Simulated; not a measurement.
Computed results, one entry a study.

3-layer 2H-MoTe2 (2H stacking) in a perpendicular field. The cell holds 9 atoms: 6 Te and 3 Mo. Its edges and angles: a = 3.499 Å, b = 3.499 Å, c = 35.335 Å, α = 90.0°, β = 90.0°, γ = 120.0°. Regions: layer 1: 2H-MoTe2, 3 atoms (2 Te and 1 Mo); layer 2: 2H-MoTe2, 3 atoms (2 Te and 1 Mo); layer 3: 2H-MoTe2, 3 atoms (2 Te and 1 Mo). Vacuum lies along c. The calculation used plane-wave DFT, PBE-D3(BJ), built-in PAW (and 1 further level or step), with cutoff 420 eV, 18×18×1 k-mesh, Fermi-Dirac occupations, smearing width 0.02585 eV, 3 layers, stack 3-layer 2H-MoTe2 (2H stacking), PAW set soft 2 in one of its runs. The gap without field is 0.728 eV. The ionisation energy, upper face is 4.64 eV, the electron affinity, upper face is 3.92 eV and the equivalent conductor thickness, atoms held is 19.0 Å. It took 12 runs, 20 min in all on 4 threads of Arm Neoverse V2, shared host (the runs of this entry). The induced dipole equals that of a perfect conductor 18.97 Å thick, while the outer atoms lie 17.33 Å apart; an out-of-plane ε follows only once a thickness t is chosen, by 1 − 1/ε = 18.97 Å / t. The gap goes from 0.73 eV to 0.57 eV at -0.4 V/Å. The program's warnings: xc potential rough in thin density. Semilocal functionals give gaps that are too small, and excitons are not included. Spin-orbit coupling is left out, which matters for the bands of elements this heavy.

[Hosts, paths, dates, database ids (printed as entryN), source tags and the programs' standing remarks are cut or masked in the printed files.]

[Maps of the electrostatic potential energy from the program leave out the sawtooth potential of an applied field or a dipole correction, so their vacuum need not be flat; planar profiles and work functions include it.]
